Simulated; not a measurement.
# What other settings do to the phonons of BeSe (model cell, started as wurtzite)

Aim: a phonon run on BeSe (model cell, started as wurtzite) at the usual settings, then tests of other inputs against it.

Calculated with an electronic-structure code; DFT PBEsol, scalar-relativistic, plane waves, PAW.

The structure was built from a prototype and need not be the compound's stable phase.

**1. The starting structure**

The structure is hexagonal, space group P6_3mc (No. 186). Conventional cell: a = 3.616 Å, b = 3.616 Å, c = 5.962 Å, α = 90.00°, β = 90.00°, γ = 120.00°. Nearest to Be lie 4 Se at 2.22 to 2.23 Å. Nearest to Se lie 4 Be at 2.22 to 2.23 Å. Farther neighbours and most contacts between anions are not listed.

**2. Modes at Γ**

The cell comes from relaxations at this level that are not shown. The zone centre comes first: it holds the modes that light can see, as far as symmetry allows. The response to a homogeneous field gives the Born charges and the dielectric tensor, and its change with displacement the Raman tensors.

input.yaml

```yaml
crystal:
  lattice:
    - [3.616498571, 0.0, 0.0]
    - [-1.8082492855, 3.1319796352, 0.0]
    - [0.0, 0.0, 5.9620275777]
  atoms:
    - { symbol: Be, position: [0.3333333333, 0.6666666667, 0.0005601899] }
    - { symbol: Be, position: [0.6666666667, 0.3333333333, 0.5005601899] }
    - { symbol: Se, position: [0.3333333333, 0.6666666667, 0.3744398101] }
    - { symbol: Se, position: [0.6666666667, 0.3333333333, 0.8744398101] }
kpoints:
  mp_grid: { grid: [6, 6, 4] }
hamiltonian:
  xc: pbesol
scf:
  occupations: { method: fixed }
output:
  eigenvalues: true
phonons:
  method: dfpt
  dielectric: true
  rigid_motions: translations
  raman: true
```

Launch:

```bash
$ dft run input.yaml --threads 4 --pin off --max-ram 7168MiB --backend cpu --events-out ev --progress --plain --runs-dir out
```

Numbers of over 12 decimals in the logs are rounded to 6 here.

The program printed:

```text
Engine: dft, aarch64-unknown-linux-gnu
Pseudopotentials: kind: paw
Pseudopotential: Be, paw, valence charge 2, recommended cutoff 420 eV (normal), Be.paw
Pseudopotential: Se, paw, valence charge 16, recommended cutoff 420 eV (normal), Se.paw
Functional definition: PBEsol
  exchange = pbesol_x
  correlation = pbesol_c
Crystal: 4 atoms, lattice volume = 67.531 Å³
Basis set: ecut = 420 eV, 1303 PW (Γ), exchange–correlation on 50×50×80 points (8 copies of the dense FFT grid, shifted against one another)
Bands: 22, of which v1, the nominal top of the filled ones, is band 18 counted from 1 (17 counted from 0)
Symmetry: 12 space group operations
k-points: 47 of 144 (irreducible under 2 space group operations, time reversal used)
Non-local potential: Be, projectors of the file, l = 0: 2, l = 1: 2, l = 2: 1
Non-local potential: Se, projectors of the file, l = 0: 2, l = 1: 2, l = 2: 3, l = 3: 1
PAW form: soft (Blöchl's): semilocal exchange-correlation on the pseudo side does not see the compensation charge
PAW frozen core: Be, regenerated for the run's functional, and the local potential with it (the file was generated under x = pbe(κ = 0.804, μ = 0.219515), c = pbe(β = 0.066725))
PAW frozen core: Se, regenerated for the run's functional, and the local potential with it (the file was generated under x = pbe(κ = 0.804, μ = 0.219515), c = pbe(β = 0.066725))
PAW one-centre angular grid: Be, 110 points (default); XC on 64 Gauss nodes
PAW one-centre angular grid: Se, 590 points (default); XC on 64 Gauss nodes
Initial density: superposition of atomic densities (neutral atoms: chi_scale 0, normalization atom), corrected by the library's trained network
Initial wavefunctions: pseudopotential atomic-orbital guess
Functional: x = pbesol(κ = 0.804, μ = 0.123457), c = pbesol(β = 0.046)
SCF iter   1: F=—  HF=-11032.299437 eV  |F-HF|=—  |Δ(HF+E_count)|=         —  Δρ=1.98e-3  dr2=3.73e-3  ethr=1.77e-3  ⟨swp⟩=5.4  Hψ=4326  notcnv=0  defer=69
preconditioner: auto → Resta (q_TF=auto, 2.457 Å⁻¹)  ε∞=3.9  [insulator: Δε(μ)=3.076 eV  Ē_g=10.554 eV  n_scr=22 (ndim 8)  ℏωp=18.1 eV  f_vac=0.021  ε∞_Penn≈3.9]
SCF iter   2: F=—  HF=-11032.298223 eV  |F-HF|=—  |Δ(HF+E_count)|=   1.21e-3  Δρ=1.13e-3  dr2=1.25e-3  ethr=1.04e-5  ⟨swp⟩=3.0  Hψ=2343  notcnv=0  defer=92
SCF iter   3: F=—  HF=-11032.298059 eV  |F-HF|=—  |Δ(HF+E_count)|=   1.64e-4  Δρ=3.43e-4  dr2=1.32e-4  ethr=3.47e-6  ⟨swp⟩=2.9  Hψ=1458  notcnv=0  defer=92
SCF iter   4: F=—  HF=-11032.298068 eV  |F-HF|=—  |Δ(HF+E_count)|=   9.48e-6  Δρ=6.72e-5  dr2=2.51e-6  ethr=3.67e-7  ⟨swp⟩=2.0  Hψ=1397  notcnv=0  defer=3
SCF iter   5: F=—  HF=-11032.298073 eV  |F-HF|=—  |Δ(HF+E_count)|=   4.89e-6  Δρ=9.06e-6  dr2=6.16e-8  ethr=6.97e-9  ⟨swp⟩=2.0  Hψ=1396  notcnv=0
SCF iter   6: F=—  HF=-11032.298074 eV  |F-HF|=—  |Δ(HF+E_count)|=   1.47e-7  Δρ=2.12e-6  dr2=3.47e-9  ethr=1.71e-10  ⟨swp⟩=2.0  Hψ=1401  notcnv=0  defer=1
SCF iter   7: F=-11032.298074 eV  HF=-11032.298074 eV  |F-HF|=4.73e-11  |Δ(HF+E_count)|=   5.50e-9  Δρ=3.99e-7  dr2=9.77e-11  ethr=1.00e-12  ⟨swp⟩=5.9  Hψ=6218  notcnv=0
SCF 1 converged in 7 iterations: F = -11032.298074 eV  dr2 = 9.77e-11
  greatest PAW one-centre occupation: 1.000 electrons in one spin orbital (limit 2), on the Se atom at site 3 (counted from 0), in its partial waves of l = 2
DFPT response loops at Γ: preconditioner auto → Resta (q_TF=auto, 2.457 Å⁻¹)  ε∞=4.4 (no band partly filled); β = 1.00, the filter's whole step (`scf.mixing.beta` (0.50) is not read by the response loops at its default; to damp them type it under 1.00, their step now; it binds the ground state too); Broyden in place of MSR1
── the response to a field inside a basis, on 10×10×6 k-points: an SCF that follows is theirs, and a resumed run solves both again ──
Bands: 19, of which v1, the nominal top of the filled ones, is band 18 counted from 1 (17 counted from 0)
k-points: 90
Initial density: handed on by an earlier stage of this run
Initial wavefunctions: pseudopotential atomic-orbital guess (no wavefunctions were taken with the density)
Eigensolver: Dense (90 Hₖ)
SCF iter   1: F=—  HF=-11032.297800 eV  |F-HF|=—  |Δ(HF+E_count)|=         —  Δρ=1.43e-4  dr2=9.33e-6  ethr=1.00e-1
preconditioner: auto → Resta (q_TF=auto, 2.457 Å⁻¹)  ε∞=4.7  [insulator: Δε(μ)=3.191 eV  Ē_g=9.378 eV  n_scr=22 (ndim 8)  ℏωp=18.1 eV  f_vac=0.016  ε∞_Penn≈4.7]
SCF iter   2: F=—  HF=-11032.297800 eV  |F-HF|=—  |Δ(HF+E_count)|=   5.23e-7  Δρ=7.86e-5  dr2=2.68e-6  ethr=2.59e-8
SCF iter   3: F=—  HF=-11032.297801 eV  |F-HF|=—  |Δ(HF+E_count)|=   7.92e-7  Δρ=2.86e-5  dr2=4.87e-7  ethr=7.43e-9
SCF iter   4: F=—  HF=-11032.297801 eV  |F-HF|=—  |Δ(HF+E_count)|=   1.26e-7  Δρ=5.22e-6  dr2=1.67e-8  ethr=1.35e-9
SCF iter   5: F=—  HF=-11032.297801 eV  |F-HF|=—  |Δ(HF+E_count)|=   1.47e-8  Δρ=7.41e-7  dr2=4.83e-10  ethr=4.63e-11
SCF iter   6: F=-11032.297801 eV  HF=-11032.297801 eV  |F-HF|=1.09e-11  |Δ(HF+E_count)|=  4.47e-10  Δρ=1.55e-7  dr2=2.14e-11  ethr=1.34e-12
SCF 1 converged in 6 iterations: F = -11032.297801 eV  dr2 = 2.14e-11
  greatest PAW one-centre occupation: 1.000 electrons in one spin orbital (limit 2), on the Se atom at site 2 (counted from 0), in its partial waves of l = 2
DFPT response loops at Γ: preconditioner auto → Resta (q_TF=auto, 2.457 Å⁻¹)  ε∞=4.3 (no band partly filled); β = 1.00, the filter's whole step (`scf.mixing.beta` (0.50) is not read by the response loops at its default; to damp them type it under 1.00, their step now; it binds the ground state too); Broyden in place of MSR1
DFPT response loops at Γ: mixed as the last ones told, above
WARN: field response: ε∞ stands inside a basis, on 10×10×6 points; the force constants stand on the 6×6×4 k-mesh, whose period is 11.01 times the interband length at k = (0.0000, 0.0000, 0.0000), direct gap 3.968 eV, under 14: take them and everything formed from them as unconverged, and compare with a denser kpoints.mp_grid
SCF converged after 7 iterations
Free energy (F): -11032.298074 eV
Harris-Foulkes:  -11032.298074 eV  (|F-HF|=4.73e-11)
Internal energy: -11032.298074 eV  (E = F + TS)
E sigma→0 (E₀):  -11032.298074 eV
Fermi energy:    7.090692 eV
--- Per-component energies (eV) ---
  E_band       = -768.033941
  E_kinetic    = 278.869964
  E_local      = -5037.920200  (includes V_loc(G=0)·N_el)
  E_nonlocal   = -1177.828170
  E_hartree    = 2486.207909
  E_xc         = -246.359409
  E_vxc        = -238.557980  (∫ρ·V_xc dr)
  E_paw        = -3849.085753  (= ΣΔE_a)
  E_vpaw       = 434.987921  (= ΣTr[D̂ρ^β])
  E_aug_tail   = -0.001102  (compensation charges beyond the density's cutoff)
  E_ewald      = -3488.217277
  E_core_change = 2.035964  (= ΣΔE_core)
  E_smearing   = -0.000000  (= −TS)
  E_closure    = 0.000000  (closes the sum)
  Σ components = -11032.298074   (vs F -11032.298074, Δ=0.00e0)
--- Band table (eV; the first three rows and the last of 47) ---
  k-point 0: bands = [... 14 lower, 5.8866, 6.9218, 7.0907, 7.0907, 11.0585, 11.3003, 11.8351, 11.8351]
  k-point 1: bands = [... 14 lower, 6.0326, 6.0326, 6.8747, 6.8747, 11.1636, 11.7632, 12.0597, 12.0597]
  k-point 2: bands = [... 14 lower, 6.4202, 6.4202, 6.4202, 6.4202, 11.4536, 11.4536, 12.6629, 12.6629]
  k-point 46: bands = [... 14 lower, 3.4972, 4.0825, 4.6812, 5.3855, 11.1959, 12.0993, 12.5082, 13.4689]
--- Phonons (Γ-DFPT): 4 representative perturbations + reference, on 47 of 144 k-points (Σ response iterations 12) ---
  k mesh reduced under 2 symmetry operations, with k and −k counted as one. Each operation leaves every solved perturbation unchanged. A smaller set is not considered because the run solves the response to a homogeneous field
  ASR residual: 2.573e-4 → 0.000e0 eV/Å²; symmetrization residual: 1.304e-5 eV/Å²
  ASR residual per site (eV/Å²): 2.57e-4 2.57e-4 1.15e-4 1.15e-4
  Γ frequencies (cm⁻¹): 0.00 0.00 0.00 95.13 95.13 219.75 488.03 488.03 504.35 511.12 511.12 562.39
  ε∞ (high-frequency dielectric tensor):
        6.062060     0.000000     0.000000
       -0.000000     6.062060     0.000000
        0.000000    -0.000000     6.235619
  ε⁰ (static dielectric tensor: ions relaxed, cell fixed):
        7.522645    -0.000000    -0.000000
       -0.000000     7.522645     0.000000
       -0.000000    -0.000000     7.972038
  ε⁰ − ε∞ (ionic part):
        1.460585    -0.000000    -0.000000
       -0.000000     1.460585     0.000000
       -0.000000     0.000000     1.736419
  softest optical mode at Γ: 95.13 cm⁻¹; the repairs (sum rule, projections) moved no ω² at Γ by more than (3.53 cm⁻¹)²
  Born effective charges Z* (e; rows j = field, columns β = displacement):
    site 0:
         1.45534    0.00000    0.00000
         0.00000    1.45534    0.00000
         0.00000    0.00000    1.56580
    site 1:
         1.45534   -0.00000   -0.00000
        -0.00000    1.45534   -0.00000
        -0.00000   -0.00000    1.56580
    site 2:
        -1.45534    0.00000    0.00000
        -0.00000   -1.45534   -0.00000
         0.00000   -0.00000   -1.56580
    site 3:
        -1.45534    0.00000   -0.00000
         0.00000   -1.45534    0.00000
        -0.00000   -0.00000   -1.56580
  Z* charge neutrality: 1.113e-2 e pre-enforcement
  solved inside a basis spanned on kpoints, on 10×10×6 k-points transformed towards the longest dipole: ε∞ is read to err by 2.6e-2, Z* by 2.1e-2 e (field_mesh: kpoints solves on kpoints); Z* is corrected for what the basis lacks
  Raman tensors (in the event stream and the table raman_tensors.tsv): an entry may err by 2.4e-1 Å², one of the second-order susceptibility by 4.0e-1 pm/V (basis, points and sum rule); their sum over the sites missed zero by 7.417e-5 Å² ahead of its enforcement
  optical modes at Γ without the LO–TO term, one row a degenerate level:
      ω (cm⁻¹)  modes    IR ((D/Å)²/amu)  static Raman (Å⁴/amu)  depolarisation
         95.13      2             0.0000                 1.4033           0.750
        219.75      1             0.0000                 0.0000               —
        488.03      2             0.0000                56.4332           0.750
        504.35      1            13.9851               104.3037           0.696
        511.12      2            24.1630                30.3197           0.750
        562.39      1             0.0000                 0.0000               —
  optical modes at Γ + LO–TO along q̂ = [1.0000, 0.0000, 0.0000]:
      ω (cm⁻¹)  modes    IR ((D/Å)²/amu)  static Raman (Å⁴/amu)  depolarisation
         95.13      2             0.0000                 1.4033           0.750
        219.75      1             0.0000                 0.0000               —
        488.03      2             0.0000                56.4332           0.750
        504.35      1            13.9851               104.3037           0.696
        511.12      1            12.0815                15.1599           0.750
        562.39      1             0.0000                 0.0000               —
        569.38      1            12.0815                17.1990           0.750
  optical modes at Γ + LO–TO along q̂ = [0.0000, 1.0000, 0.0000]:
      ω (cm⁻¹)  modes    IR ((D/Å)²/amu)  static Raman (Å⁴/amu)  depolarisation
         95.13      2             0.0000                 1.4033           0.750
        219.75      1             0.0000                 0.0000               —
        488.03      2             0.0000                56.4332           0.750
        504.35      1            13.9851               104.3037           0.696
        511.12      1            12.0815                15.1599           0.750
        562.39      1             0.0000                 0.0000               —
        569.38      1            12.0815                17.1990           0.750
  optical modes at Γ + LO–TO along q̂ = [0.0000, 0.0000, 1.0000]:
      ω (cm⁻¹)  modes    IR ((D/Å)²/amu)  static Raman (Å⁴/amu)  depolarisation
         95.13      2             0.0000                 1.4033           0.750
        219.75      1             0.0000                 0.0000               —
        488.03      2             0.0000                56.4332           0.750
        511.12      2            24.1630                30.3197           0.750
        562.39      1             0.0000                 0.0000               —
        570.27      1            13.9851               129.0993           0.683
```

The job ended after 2.9 min (4 threads of Arm Neoverse V2, shared host; peak memory 1.6 GiB; 11 min of CPU time).

A gap read on the k-mesh alone can miss the band edges.

Numbers from this step:

* gap on the k-mesh: 3.092 eV
* volume per atom: 16.88 Å³
* sum-rule residual before enforcement: 2.57e-4 eV/Å²
* miss of the charge sum rule: 0.01113 e
* estimated error of the dielectric tensor: 0.02625
* estimated error of the Born charges: 0.02136 e
* point group: 6mm
* highest optical mode at the zone centre (no LO-TO term): 562.4 cm⁻¹
* lowest optical zone-centre mode: 95.13 cm⁻¹
* mean high-frequency dielectric constant: 6.120
* largest Born charge (third of the trace): 1.492 e
* mean static dielectric constant: 7.672
* top of the zone-centre spectrum with the field: 570.3 cm⁻¹

Without the LO-TO term. Patterns of degenerate modes are one choice out of their space. The modes at Γ (shares of kinetic energy by element, %):

| mode | frequency (cm⁻¹) | symmetry | Be % | Se % |
| --- | --- | --- | --- | --- |
| 1 | 0.0 | acoustic | 10 | 90 |
| 2 | 0.0 | acoustic | 10 | 90 |
| 3 | 0.0 | acoustic | 10 | 90 |
| 4 | 95.1 | E2 | 8 | 92 |
| 5 | 95.1 | E2 | 8 | 92 |
| 6 | 219.8 | B1 | 0 | 100 |
| 7 | 488.0 | E2 | 92 | 8 |
| 8 | 488.0 | E2 | 92 | 8 |
| 9 | 504.4 | A1 | 90 | 10 |
| 10 | 511.1 | E1 | 90 | 10 |
| 11 | 511.1 | E1 | 90 | 10 |
| 12 | 562.4 | B1 | 100 | 0 |

Displacements in mode 4 (95.1 cm⁻¹), the largest set to 1:
```
Be1 -0.04 -0.89  0.00
Be2  0.04  0.89  0.00
Se3  0.04  1.00  0.00
Se4 -0.04 -1.00  0.00
```

Displacements in mode 12 (562.4 cm⁻¹), the largest set to 1:
```
Be1  0.00  0.00  1.00
Be2  0.00  0.00 -1.00
Se3  0.00  0.00 -0.01
Se4  0.00  0.00  0.01
```

Before it was imposed, the acoustic sum rule was missed by 2.6e-4 eV/Å² and the charge sum rule by 0.011 e. Small misses are needed for a sound result but don't prove that mesh and cutoff are converged. The lowest optical mode is real, 95.1 cm⁻¹.

The log warns of the k mesh: “the force constants stand on the 6×6×4 k-mesh, whose period is 11.01 times the interband length at k = (0.0000, 0.0000, 0.0000), direct gap 3.968 eV, under 14: take them and everything formed from them as unconverged”.

[end of part 1 of 3]

[Logs are printed without paths, hosts, clocks, repeated set-up lines and the standing remarks that a program may print on its own settings, such as how far it seeks lower states.]

[Hosts, paths, dates, database ids (printed as entryN), source tags and the programs' standing remarks are cut or masked in the printed files.]
